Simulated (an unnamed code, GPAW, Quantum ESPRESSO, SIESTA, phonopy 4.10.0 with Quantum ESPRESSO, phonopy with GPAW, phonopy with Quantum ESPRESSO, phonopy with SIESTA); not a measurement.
# CaTa (Pm-3m): frozen phonons in the unit cell

Wanted: relaxed cell and Γ modes of CaTa (Pm-3m), from more than one program.

Main program and level: Quantum ESPRESSO 7.5; DFT PBE, scalar-relativistic, plane waves, JTH PAW pseudopotentials (first level).

The structure was built from a prototype and need not be the compound's stable phase.

## 1. The starting structure

The structure is cubic, space group Pm-3m (No. 221). The conventional cell has a = 3.849 Å, b = 3.849 Å, c = 3.849 Å, α = 90.00°, β = 90.00°, γ = 90.00°. Nearest to Ca lie 8 Ta at 3.33 Å. Nearest to Ta lie 8 Ca at 3.33 Å. Farther neighbours are not listed.

## 2. A first look

A cheap run with smearing and empty bands tells whether the crystal has a gap, which sets the smearing width and the k meshes later on.

This step: DFT PBE, scalar-relativistic, plane waves, PAW; PAW set soft_1 (unnamed code).

The input, input.yaml:

```yaml
crystal:
  lattice:
    - [3.84850113, 0.0, 0.0]
    - [0.0, 3.84850113, 0.0]
    - [0.0, 0.0, 3.84850113]
  atoms:
    - { symbol: Ca, position: [0.0, 0.0, 0.0] }
    - { symbol: Ta, position: [0.5, 0.5, 0.5] }
kpoints:
  mp_grid: { grid: [6, 6, 6] }
hamiltonian:
  xc: pbe
  pseudopotentials: { kind: paw, paw: { folder: soft_1 } }
scf:
  occupations: { method: gaussian, width: 0.1 }
output:
  forces: true
  stress: true
  eigenvalues: true
```

Command:

```console
> dft run input.yaml --threads 4 --pin off --max-ram 9216MiB --backend cpu --events-out ev --progress --plain --runs-dir out
```

Numbers of over 12 decimals in the logs are rounded to 6 here.

What it wrote:

```text
Engine: dft, aarch64-unknown-linux-gnu
Pseudopotentials: kind: paw
Pseudopotential: Ca, paw, valence charge 10, recommended cutoff 420 eV (normal), soft_1/Ca.paw
Pseudopotential: Ta, paw, valence charge 13, recommended cutoff 420 eV (normal), soft_1/Ta.paw
Functional definition: PBE
  parameter kappa = 0.804
  parameter beta = 0.066725
  exchange = pbe_x(kappa = kappa, mu = beta*pi^2/3)
  correlation = pbe_c(beta = beta)
Crystal: 2 atoms, lattice volume = 57.000 Å³
Basis set: ecut = 420 eV, 1141 PW (Γ), exchange–correlation on 54×54×54 points (8 copies of the dense FFT grid, shifted against one another)
Bands: 16, of which v1, the nominal top of the filled ones, is band 12 counted from 1 (11 counted from 0)
Symmetry: 48 space group operations
Space group: Pm-3m (ITA 221), of the structure as read, at distance tolerance 3.8e-5 Å
k-points: 20 of 216
Non-local potential: Ca, projectors of the file, l = 0: 3, l = 1: 2, l = 2: 2
[...]
E_aug_tail   = 0.000087  (compensation charges beyond the density's cutoff)
  E_ewald      = -1817.936232
  E_smearing   = -0.032698  (= −TS)
  E_closure    = 0.000000  (closes the sum)
  Σ components = -11747.183590   (vs F -11747.183590, Δ=0.00e0)
--- Forces (eV/Å), atoms counted from 1 ---
  atom   1  Ca     0.00000000     0.00000000     0.00000000
  atom   2  Ta     0.00000000    -0.00000000     0.00000000
  max |Σ_I F_I| component: 1.68e-29 eV/Å
--- Stress (GPa, compression-positive) ---
       -6.437357       0.000000       0.000000
        0.000000      -6.437357       0.000000
       -0.000000       0.000000      -6.437357
  P = ⅓ Tr σ = -6.4374 GPa (-64.374 kbar)
--- Band table (eV; the first three rows and the last of 20) ---
  k-point 0: bands = [... 8 lower, 3.8395, 7.7852, 7.7852, 10.3432, 10.3432, 10.3432, 13.4205, 13.4205]
  k-point 1: bands = [... 8 lower, 4.1973, 7.9317, 7.9481, 10.1925, 10.1925, 10.4350, 12.9880, 13.1542]
  k-point 2: bands = [... 8 lower, 5.1507, 7.9714, 8.3503, 9.9154, 9.9154, 10.6406, 11.9354, 12.1054]
  k-point 19: bands = [... 8 lower, 8.4048, 8.4048, 8.4048, 9.8926, 9.8926, 9.8926, 11.6157, 11.6157]
[key lines of the parts left out:]
SCF converged after 7 iterations
Free energy (F): -11747.183590 eV
Fermi energy:    9.267897 eV
```

Elapsed: 0.46 s, on 4 threads of Arm Neoverse V1, shared host; peak memory 0.3 GiB; 1.4 s of CPU time.

Numbers from this step:

| Quantity | Value |
| --- | --- |
| pressure | -6.437 GPa |
| volume per atom | 28.50 Å³ |
| gap on the k-mesh | 0 eV |

No gap opens on this mesh, so smearing is kept; the start stands at -6.4 GPa.

## 3. Relaxing the cell, Quantum ESPRESSO PBE

A level has its own equilibrium cell, which is sought here; levels that aren't relaxed below take the first one's cell. Plane waves with JTH PAW potentials: the basis doesn't move with the atoms and converges with the cutoff.

This step: DFT PBE, scalar-relativistic, plane waves, JTH PAW pseudopotentials (Quantum ESPRESSO 7.5).

The input, relax.py:

```python
import os
import numpy as np
from ase.io import read, write
from ase.calculators.espresso import Espresso, EspressoProfile
from ase.constraints import FixSymmetry
from ase.optimize import BFGS
from ase.filters import FrechetCellFilter

def calculator(label):
    return Espresso(profile=EspressoProfile(command='mpirun -n 4 pw.x -nk 4', pseudo_dir=os.path.abspath('pseudo')), directory=label,
                    pseudopotentials={'Ca': 'Ca.upf', 'Ta': 'Ta.upf'}, kpts=(12, 12, 12),
                    input_data=dict(ecutwfc=54.0, ecutrho=270.0, occupations='smearing', smearing='fd', degauss=0.00735, conv_thr=1e-10,
                                    mixing_beta=0.7, electron_maxstep=200, tprnfor=True, tstress=True, disk_io='none'))

atoms = read('POSCAR')
atoms.set_constraint(FixSymmetry(atoms, symprec=1e-3))
atoms.calc = calculator('relax')
opt = BFGS(FrechetCellFilter(atoms), trajectory='relax.traj')
if not opt.run(fmax=0.002, steps=80):
    raise RuntimeError('relaxation not converged')
print('cell', atoms.cell.cellpar().round(4), 'volume per atom', round(atoms.get_volume() / len(atoms), 4))
```

The input, POSCAR:

```
Ca Ta
 1.0000000000000000
     3.8485011299999998    0.0000000000000000    0.0000000000000000
     0.0000000000000000    3.8485011299999998    0.0000000000000000
     0.0000000000000000    0.0000000000000000    3.8485011299999998
 Ca  Ta 
   1   1
Direct
  0.0000000000000000  0.0000000000000000  0.0000000000000000
  0.4999999999999999  0.4999999999999999  0.4999999999999999
```

Command:

```console
> python relax.py
```

What it wrote:

```text
[clock times left out]
Step          Energy          fmax
BFGS:    0   -11707.010538        1.211372
BFGS:    1   -11707.068034        1.026993
BFGS:    2   -11707.194179        0.176914
BFGS:    3   -11707.197979        0.017738
BFGS:    4   -11707.197986        0.000022
cell [ 3.6593  3.6593  3.6593 90.     90.     90.    ] volume per atom 24.4999
```

The steps of the relaxation:

```
step  energy less that of the first step (eV)  volume (Å³)
   1                                   0.0000        57.00
   2                                  -0.0575        55.54
   3                                  -0.1836        48.06
   4                                  -0.1874        49.09
   5                                  -0.1874        49.00
```

```
conventional cell, symmetrised  before  after   change
                         a (Å)   3.849  3.659   -4.9 %
                         b (Å)   3.849  3.659   -4.9 %
                         c (Å)   3.849  3.659   -4.9 %
              volume (Å³/atom)   28.50  24.50  -14.0 %
```

Final coordinates:

```
Ca Ta
1.0
     3.65930    0.00000    0.00000
     0.00000    3.65930    0.00000
     0.00000    0.00000    3.65930
Ca Ta
1 1
Direct
  0.00000 0.00000 0.00000
  0.50000 0.50000 0.50000
```

Worked out from the results:

| Item | Value |
| --- | --- |
| volume per atom | 24.50 Å³ |

The cutoff is raised for this step, since the stress converges more slowly than the forces and a low one would shrink the cell.

## 4. Displaced cells, Quantum ESPRESSO PBE (own cell)

At the zone centre all cells move alike, so single atoms of the unit cell are moved, by 0.02 Å along the few directions that symmetry leaves unlike.

The input, forces.py:

```python
import os
import numpy as np
from ase.io import read, write
from ase.calculators.espresso import Espresso, EspressoProfile
from glob import glob

def calculator(label):
    return Espresso(profile=EspressoProfile(command='mpirun -n 4 pw.x -nk 4', pseudo_dir=os.path.abspath('pseudo')), directory=label,
                    pseudopotentials={'Ca': 'Ca.upf', 'Ta': 'Ta.upf'}, kpts=(12, 12, 12),
                    input_data=dict(ecutwfc=40.0, ecutrho=200.0, occupations='smearing', smearing='fd', degauss=0.00735, conv_thr=1e-10,
                                    mixing_beta=0.7, electron_maxstep=200, tprnfor=True, tstress=False, disk_io='none'))

forces = []
for name in sorted(glob('POSCAR-*')):
    atoms = read(name, format='vasp')
    atoms.calc = calculator(name.replace('POSCAR', 'disp'))
    forces.append(atoms.get_forces())
    print(name, 'energy', round(atoms.get_potential_energy(), 6), 'eV  largest force', round(float(abs(forces[-1]).max()), 5), 'eV/A', flush=True)
np.save('forces.npy', np.array(forces))
```

The input, POSCAR:

```
Ca Ta
 1.0000000000000000
     3.6593027999999985    0.0000000000000000    0.0000000000000000
     0.0000000000000000    3.6593027999999985    0.0000000000000000
     0.0000000000000000    0.0000000000000000    3.6593027999999985
 Ca  Ta 
   1   1
Direct
  0.0000000000000000  0.0000000000000000  0.0000000000000000
  0.5000000000000000  0.5000000000000000  0.5000000000000000
```

The input, displace.py:

```python
import phonopy
from phonopy.interface.calculator import read_crystal_structure, write_supercells_with_displacements

cell, info = read_crystal_structure('POSCAR', interface_mode='vasp')
ph = phonopy.Phonopy(cell, supercell_matrix=[1, 1, 1], primitive_matrix='P')
ph.generate_displacements(distance=0.02)
write_supercells_with_displacements('vasp', ph.supercell, ph.supercells_with_displacements)
ph.save('phonopy_disp.yaml')
print(len(ph.supercells_with_displacements), 'displaced supercells of', len(ph.supercell), 'atoms')
```

Command:

```console
> python displace.py
> python forces.py
```

What it wrote:

```text
POSCAR-001 energy -11707.174446 eV  largest force 0.09807 eV/A
POSCAR-002 energy -11707.174432 eV  largest force 0.09876 eV/A
```

The largest force component is 0.099 eV/Å. The forces are taken at 40 Ry, well under the cutoff of the relaxation, so they carry a larger basis error.

## 5. Force constants by phonopy, Quantum ESPRESSO PBE (own cell)

Forces over shifts give the constants, symmetry fills in the rest, and the drift of the forces is removed so that the acoustic modes vanish at Γ.

The input, phonons.py:

```python
import numpy as np
import phonopy

ph = phonopy.load('phonopy_disp.yaml', produce_fc=False, is_nac=False)
f = np.load('forces.npy')
ph.forces = f - f.mean(axis=1, keepdims=True)
ph.produce_force_constants()
ph.symmetrize_force_constants()
ph.run_qpoints([[0, 0, 0]])
print('THz', np.round(ph.qpoints.frequencies[0], 3))
ph.set_irreps([0, 0, 0], degeneracy_tolerance=0.05)
ph.show_irreps()
```

Command:

```console
> python phonons.py
```

What it wrote:

```text
THz [-0.    -0.     0.     6.054  6.054  6.054]

-------------------------------
  Irreducible representations
-------------------------------
q-point: [0. 0. 0.]
Point group: m-3m
Point group at q-point: m-3m

Original rotation matrices:

     1         2         3         4         5         6
 --------  --------  --------  --------  --------  --------
  1  0  0  -1  0  0   0 -1  0   0  1  0  -1  0  0   1  0  0
  0  1  0   0 -1  0   1  0  0  -1  0  0   0 -1  0   0  1  0
  0  0  1   0  0 -1   0  0  1   0  0 -1   0  0  1   0  0 -1

     7         8         9        10        11        12
 --------  --------  --------  --------  --------  --------
  0  1  0   0 -1  0   1  0  0  -1  0  0   0 -1  0   0  1  0
 -1  0  0   1  0  0   0 -1  0   0  1  0  -1  0  0   1  0  0
  0  0  1   0  0 -1   0  0 -1   0  0  1   0  0 -1   0  0  1

    13        14        15        16        17        18
 --------  --------  --------  --------  --------  --------
 -1  0  0   1  0  0   0  1  0   0 -1  0   0  0  1   0  0 -1
  0  1  0   0 -1  0   1  0  0  -1  0  0   1  0  0  -1  0  0
  0  0 -1   0  0  1   0  0 -1   0  0  1   0  1  0   0 -1  0

    19        20        21        22        23        24
 --------  --------  --------  --------  --------  --------
  0  0  1   0  0 -1   0  0  1   0  0 -1   0  0  1   0  0 -1
  0 -1  0   0  1  0  -1  0  0   1  0  0   0  1  0   0 -1  0
  1  0  0  -1  0  0   0 -1  0   0  1  0  -1  0  0   1  0  0

    25        26        27        28        29        30
 --------  --------  --------  --------  --------  --------
  0  0 -1   0  0  1   0  0 -1   0  0  1   0  0 -1   0  0  1
  1  0  0  -1  0  0   0 -1  0   0  1  0  -1  0  0   1  0  0
  0 -1  0   0  1  0  -1  0  0   1  0  0   0  1  0   0 -1  0

    31        32        33        34        35        36
 --------  --------  --------  --------  --------  --------
  0  0 -1   0  0  1   0  1  0   0 -1  0   1  0  0  -1  0  0
[...]
37        38        39        40        41        42
 --------  --------  --------  --------  --------  --------
[...]
43        44        45        46        47        48
 --------  --------  --------  --------  --------  --------
[...]
Transformation matrix:

 1.000  0.000  0.000
 0.000  1.000  0.000
 0.000  0.000  1.000

Rotation matrices after transformation matrix:

     E         i        C4        S4       C4^2       sgh
 --------  --------  --------  --------  --------  --------
[...]
C4        S4       C4^2       sgh       C2        sgd
 --------  --------  --------  --------  --------  --------
[...]
C4^2       sgh       C2        sgd       C3        S6
 --------  --------  --------  --------  --------  --------
[...]
C2        sgd       C3        S6        C4        S4
 --------  --------  --------  --------  --------  --------
[...]
C3        S6        C2        sgd       C3        S6
 --------  --------  --------  --------  --------  --------
[...]
C4        S4        C3        S6        C4        S4
 --------  --------  --------  --------  --------  --------
[...]
0  1  0   0 -1  0   0  0  1   0  0 -1   0  0  1   0  0 -1
  1  0  0  -1  0  0   1  0  0  -1  0  0   0 -1  0   0  1  0

    C3        S6        C2        sgd       C3        S6
 --------  --------  --------  --------  --------  --------
  0 -1  0   0  1  0  -1  0  0   1  0  0   0 -1  0   0  1  0
  0  0  1   0  0 -1   0  0  1   0  0 -1   0  0 -1   0  0  1
 -1  0  0   1  0  0   0  1  0   0 -1  0   1  0  0  -1  0  0

    C2        sgd       C3        S6        C4        S4
 --------  --------  --------  --------  --------  --------
 -1  0  0   1  0  0   0  1  0   0 -1  0   1  0  0  -1  0  0
  0  0 -1   0  0  1   0  0 -1   0  0  1   0  0 -1   0  0  1
  0 -1  0   0  1  0  -1  0  0   1  0  0   0  1  0   0 -1  0

Character table:

  1 (  -0.000): T1u
    ( 3,   0.0) ( 3, 180.0) ( 1,   0.0) ( 1, 180.0) ( 1, 180.0) ( 1,   0.0)
    ( 1,   0.0) ( 1, 180.0) ( 1, 180.0) ( 1,   0.0) ( 1, 180.0) ( 1,   0.0)
    ( 1, 180.0) ( 1,   0.0) ( 1, 180.0) ( 1,   0.0) ( 0,   0.0) ( 0,   0.0)
    ( 1, 180.0) ( 1,   0.0) ( 0,   0.0) ( 0,   0.0) ( 1,   0.0) ( 1, 180.0)
    ( 0,   0.0) ( 0,   0.0) ( 1, 180.0) ( 1,   0.0) ( 0,   0.0) ( 0,   0.0)
    ( 1,   0.0) ( 1, 180.0) ( 0,   0.0) ( 0,   0.0) ( 1,   0.0) ( 1, 180.0)
    ( 0,   0.0) ( 0,   0.0) ( 1, 180.0) ( 1,   0.0) ( 0,   0.0) ( 0,   0.0)
    ( 1, 180.0) ( 1,   0.0) ( 0,   0.0) ( 0,   0.0) ( 1,   0.0) ( 1, 180.0)

  4 (   6.054): T1u
    ( 3,   0.0) ( 3, 180.0) ( 1,   0.0) ( 1, 180.0) ( 1, 180.0) ( 1,   0.0)
    ( 1,   0.0) ( 1, 180.0) ( 1, 180.0) ( 1,   0.0) ( 1, 180.0) ( 1,   0.0)
    ( 1, 180.0) ( 1,   0.0) ( 1, 180.0) ( 1,   0.0) ( 0,   0.0) ( 0,   0.0)
    ( 1, 180.0) ( 1,   0.0) ( 0,   0.0) ( 0,   0.0) ( 1,   0.0) ( 1, 180.0)
    ( 0,   0.0) ( 0,   0.0) ( 1, 180.0) ( 1,   0.0) ( 0,   0.0) ( 0,   0.0)
    ( 1,   0.0) ( 1, 180.0) ( 0,   0.0) ( 0,   0.0) ( 1,   0.0) ( 1, 180.0)
    ( 0,   0.0) ( 0,   0.0) ( 1, 180.0) ( 1,   0.0) ( 0,   0.0) ( 0,   0.0)
    ( 1, 180.0) ( 1,   0.0) ( 0,   0.0) ( 0,   0.0) ( 1,   0.0) ( 1, 180.0)
```

Worked out from the results:

```
highest optical zone-centre mode (no LO-TO term) : 201.9 cm⁻¹
lowest optical zone-centre mode                  : 201.9 cm⁻¹
```

No LO-TO term; unit eigenvectors of the mass-weighted matrix. Modes at Γ, with each element's share of the kinetic energy:

```
mode  frequency (cm⁻¹)  symmetry  Ca %  Ta %
   1               0.0       T1u    18    82
   2               0.0       T1u    18    82
   3               0.0       T1u    18    82
   4             201.9       T1u    82    18
   5             201.9       T1u    82    18
   6             201.9       T1u    82    18
```

Displacements in mode 5 (201.9 cm⁻¹), the largest set to 1:
```
Ca1  0.00  0.00  1.00
Ta2  0.00  0.00 -0.22
```

The lowest optical mode at Γ lies at 202 cm⁻¹.

## 6. The level's own cell, GPAW PBE

A level has its own equilibrium cell, which is sought here; levels that aren't relaxed below take the first one's cell. Plane waves don't move with the atoms and converge with the cutoff; the PAW setups add fixed atomic parts.

This step: DFT PBE, scalar-relativistic, plane waves, GPAW PAW setups (GPAW 26.7.0).

The input, relax.py:

```python
import os
import numpy as np
from ase.io import read, write
from gpaw import GPAW, PW, FermiDirac
from ase.constraints import FixSymmetry
from ase.optimize import BFGS
from ase.filters import FrechetCellFilter

def calculator(label):
    return GPAW(mode=PW(650), xc='PBE', kpts={'size': (12, 12, 12), 'gamma': True}, occupations=FermiDirac(0.1),
                convergence={'forces': 1e-4, 'density': 1e-7}, maxiter=200, txt=label + '.txt')

atoms = read('POSCAR')
atoms.set_constraint(FixSymmetry(atoms, symprec=1e-3))
atoms.calc = calculator('relax')
opt = BFGS(FrechetCellFilter(atoms), trajectory='relax.traj')
if not opt.run(fmax=0.002, steps=80):
    raise RuntimeError('relaxation not converged')
print('cell', atoms.cell.cellpar().round(4), 'volume per atom', round(atoms.get_volume() / len(atoms), 4))
```

POSCAR is that of step 4.

Command:

```console
> mpirun -n 4 gpaw python relax.py
```

What it wrote:

```text
[clock times left out]
Step          Energy          fmax
BFGS:    0       -9.246307        0.069654
BFGS:    1       -9.246505        0.055916
BFGS:    2       -9.246885        0.000320
cell [ 3.6685  3.6685  3.6685 90.     90.     90.    ] volume per atom 24.6861
cell [ 3.6685  3.6685  3.6685 90.     90.     90.    ] volume per atom 24.6861
cell [ 3.6685  3.6685  3.6685 90.     90.     90.    ] volume per atom 24.6861
cell [ 3.6685  3.6685  3.6685 90.     90.     90.    ] volume per atom 24.6861
```

Relaxation path:

```
step  energy less that of the first step (eV)  volume (Å³)
   1                                   0.0000        49.00
   2                                  -0.0002        49.07
   3                                  -0.0006        49.37
```

```
conventional cell, symmetrised  before  after  change
                         a (Å)   3.659  3.669  +0.3 %
                         b (Å)   3.659  3.669  +0.3 %
                         c (Å)   3.659  3.669  +0.3 %
              volume (Å³/atom)   24.50  24.69  +0.8 %
```

Final coordinates:

```cif
data_structure
_symmetry_space_group_name_H-M 'P 1'
_symmetry_Int_Tables_number 1
_cell_length_a 3.6685
_cell_length_b 3.6685
_cell_length_c 3.6685
_cell_angle_alpha 90.000
_cell_angle_beta 90.000
_cell_angle_gamma 90.000
_cell_volume 49.37
loop_
_atom_site_label
_atom_site_type_symbol
_atom_site_fract_x
_atom_site_fract_y
_atom_site_fract_z
_atom_site_occupancy
Ca1 Ca 0.00000 0.00000 0.00000 1
Ta2 Ta 0.50000 0.50000 0.50000 1
```

Numbers from this step:

```yaml
volume_per_atom: 24.69 Å³
```

Its volume is 0.8 % above that of the first level. The cutoff is raised for this step, since the stress converges more slowly than the forces and a low one would shrink the cell.

## 7. Displaced cells, GPAW PBE (own cell)

The input, forces.py:

```python
import os
import numpy as np
from ase.io import read, write
from gpaw import GPAW, PW, FermiDirac
from glob import glob
from ase.parallel import parprint, world

def calculator(label):
    return GPAW(mode=PW(500), xc='PBE', kpts={'size': (12, 12, 12), 'gamma': True}, occupations=FermiDirac(0.1),
                convergence={'forces': 1e-4, 'density': 1e-7}, maxiter=200, txt=label + '.txt')

forces = []
for name in sorted(glob('POSCAR-*')):
    atoms = read(name, format='vasp')
    atoms.calc = calculator(name.replace('POSCAR', 'disp'))
    forces.append(atoms.get_forces())
    parprint(name, 'energy', round(atoms.get_potential_energy(), 6), 'eV  largest force', round(float(abs(forces[-1]).max()), 5), 'eV/A', flush=True)
if world.rank == 0:
    np.save('forces.npy', np.array(forces))
```

The input, POSCAR:

```
Ca Ta
 1.0000000000000000
     3.6685454999999982    0.0000000000000000    0.0000000000000000
     0.0000000000000000    3.6685454999999982    0.0000000000000000
     0.0000000000000000    0.0000000000000000    3.6685454999999982
 Ca  Ta 
   1   1
Direct
  0.0000000000000000  0.0000000000000000  0.0000000000000000
  0.5000000000000000  0.5000000000000000  0.5000000000000000
```

displace.py is that of step 4.

Command:

```console
> python displace.py
> mpirun -n 4 gpaw python forces.py
```

What it wrote:

```text
POSCAR-001 energy -9.174105 eV  largest force 0.09737 eV/A
POSCAR-002 energy -9.174105 eV  largest force 0.09737 eV/A
```

Worked out from the results:

```
net force left over, by displaced cell : 3.00e-5, 0 eV/Å
```

The largest force component is 0.097 eV/Å.

[end of part 1 of 3]

[Host names and launcher messages were left out of these logs when they were recorded.]

[Logs are printed without paths, hosts, clocks, repeated set-up lines and the standing remarks that a program may print on its own settings, such as how far it seeks lower states.]

[Hosts, paths, dates, database ids (printed as entryN), source tags and the programs' standing remarks are cut or masked in the printed files.]
